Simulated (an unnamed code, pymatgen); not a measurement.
# What cell gives these lines?

A single-phase powder gives the lines below with Co Kα1 X-rays, λ = 1.78896 Å. Its formula is CaTi2Zn2. Its calculated density is 4.26 g/cm³.

Simulated with pymatgen: kinematic powder X-ray diffraction, neutral independent atoms without anomalous dispersion, Lorentz-polarisation factor of an unpolarised beam without monochromator; isotropic B of 0.56 Å² (Zn), 0.57 Å² (Ti) and 0.62 Å² (Ca). Listed are lines of intensity 0.5 or more between 0° and 80°.

2θ in degrees (relative intensity): 21.034 (64), 24.773 (3.5), 38.498 (100), 39.221 (58), 42.822 (7.0), 45.691 (88), 50.810 (25), 52.663 (0.8), 54.357 (45), 59.457 (3.5), 61.755 (27), 64.405 (8.0), 66.605 (26), 70.705 (8.7), 75.548 (27), 78.070 (2.9), 79.648 (21)

Q: What are the crystal system, the lattice parameters and the possible space groups?

A cell with tetragonal axes accounts for every line: 1/d² = (h² + k²)/a² + l²/c². Least squares over the listed lines gives 1/a² = 0.047099 and 1/c² = 0.010410 Å⁻².

```
2θ (°)  1/d² obs  hkl  1/d² calc
21.034   0.04164  002    0.04164
24.773   0.05751  101    0.05751
38.498   0.13584  112    0.13584
39.221   0.14079  103    0.14079
42.822   0.16656  004    0.16656
45.691   0.18840  200    0.18840
50.810   0.23004  202    0.23004
52.663   0.24591  211    0.24590
54.357   0.26076  114    0.26076
59.457   0.30735  105    0.30735
61.755   0.32918  213    0.32919
64.405   0.35495  204    0.35496
66.605   0.37679  220    0.37679
70.705   0.41843  222    0.41843
75.548   0.46896  116    0.46896
78.070   0.49574  215    0.49575
79.648   0.51263  312    0.51263
```

Cell: a = 4.6078 Å, c = 9.8011 Å; volume 208.1 Å³.

All indices obey h+k+l=2n, so the lattice is body-centred (I). The space group sets no further condition on zones or rows. Absences alone leave I4, I-4, I4/m, I422, I4mm, I-4m2, I-42m and I4/mmm; intensities must choose among them.

Z = ρV/(1.6605 M) = 4.26 × 208.1/(1.6605 × 266.63) = 2.00, so Z = 2.

Structure used (CaTi₂Zn₂, I4/mmm (no. 139)):

| site | atom | x | y | z |
| --- | --- | --- | --- | --- |
| 4d | Zn | 1/2 | 0 | 1/4 |
| 4e | Ti | 1/2 | 1/2 | 0.1434 |
| 2a | Ca | 0 | 0 | 0 |

The structure is made up (other elements in a known structure type) and was relaxed with DFT (PBEsol) in that symmetry; it need not be stable.

Measured cost of the runs behind these results (CaTi2Zn2), all on 4 threads of AMD EPYC 9R14 (Zen 4), shared host:

| program | run | level | atoms | k-mesh | cutoff | wall time |
| --- | --- | --- | --- | --- | --- | --- |
| pymatgen | X-ray powder pattern | – | – | – | – | 1.1 s |
| unnamed code | cell relaxation | PBEsol | 5 | 9×9×9 | 420 eV | 25 s |

[Logs are printed without paths, hosts, clocks, repeated set-up lines and the standing remarks that a program may print on its own settings, such as how far it seeks lower states.]

[A formula made up here can match a known compound.]
